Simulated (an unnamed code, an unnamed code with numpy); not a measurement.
## ZnS (4H polytype, cell built by hand): Seebeck coefficient, 300 K against p-type doping, fitted and tested on a withheld row

System: ZnS (4H polytype, cell built by hand), 4 Zn and 4 S in the cell, space group P6_3mc. Cell as run: a = 3.810, b = 3.810, c = 12.469 Å, angles 90.0, 90.0, 120.0°, 8 atoms. From the study “ZnS (4H polytype, cell built by hand): band edges, effective masses and transport”.

Method: DFT r2SCAN, scalar-relativistic, plane waves, PAW; PAW set soft_1 (unnamed code). Settings shared by all rows: cutoff 500 eV. Semilocal functionals usually give gaps that are too small, and light masses that are too light along with them. The cell was built by hand with ideal stacking and relaxed free-standing, without a substrate.

Boltzmann transport in rigid bands with a constant relaxation time, without phonon drag. Mean of the diagonal.

Computed values, one withheld:

```tsv
p-type doping (cm⁻³)	Seebeck coefficient, 300 K (μV/K)
1.000e17	770.9
1.000e18	572.5
3.000e18	?
1.000e19	374.9
3.000e19	282.0
1.000e20	185.1
3.000e20	110.3
1.000e21	55.1
```

Q: What Seebeck coefficient, 300 K should the row at p-type doping = 3.000e18 cm⁻³ hold? Fit a suitable law to the other rows.

**Law.** For a non-degenerate semiconductor the Seebeck coefficient moves by (k/e) ln 10 = 198 μV/K for each decade of carriers, a straight line in log10 n. Only rows with |S| over 200 μV/K (a picked bound, near the onset of degeneracy) and past any maximum of |S| are used. In symbols, S = c0 + c1 log10 n, with Seebeck coefficient, 300 K in μV/K.

**Fit.** Least squares on 4 rows: the means are 18.3693 for log10 n and 500.075 for the value; the sums about the means are Sxx = 3.63615 and Sxy = -718.097. So c1 = Sxy/Sxx = -197.488 and c0 = 500.075 − c1 × 18.3693 = 4127.79.

```tsv
p-type doping (cm⁻³)	log10 n	computed	fit	computed − fit
1.000e17	17	770.9	770.49	0.41
1.000e18	18	572.5	573.01	-0.51
1.000e19	19	374.9	375.52	-0.62
3.000e19	19.477	282.0	281.32	0.68
```

The slope is -197 μV/K a decade, 100 % of the non-degenerate 198.

**Prediction.** At p-type doping = 3.000e18 cm⁻³, log10 n = 18.477, so the law predicts 478.80 μV/K. The computed value is 478.0 μV/K, 0.80 below the prediction (0.2 % of it). The row lies between fitted rows, so this is an interpolation. The miss is 1.4 times the rms residual of the fit, 0.56.

Wall times in the study that this comes from, which may hold more runs than are used here (unnamed code, r2SCAN, ZnS, 8 atoms, k-mesh 6×6×2, cutoff 500 eV), all on 4 threads of Intel Xeon at 2.50GHz (Skylake/Cascade Lake), shared host:

| run | dense mesh | runs | wall time |
| --- | --- | --- | --- |
| SCF | – | 1 | 32 s |
| cell relaxation | – | 2 | 1.7 to 1.8 min each |
| SCF, dense-mesh levels and bands, from a saved state | 18×18×4 | 1 | 86 s |
| SCF and states at listed k-points, from a saved state | – | 1 | 61 s |

Each time is that of one step. Some steps read the files of earlier runs, which need not all be listed here.

[Launcher and loader lines and one remark on files are left out of these logs.]

[Logs are printed without paths, hosts, clocks, repeated set-up lines and the standing remarks that a program may print on its own settings, such as how far it seeks lower states.]

[Hosts, paths, dates, database ids (printed as entryN), source tags and the programs' standing remarks are cut or masked in the printed files.]
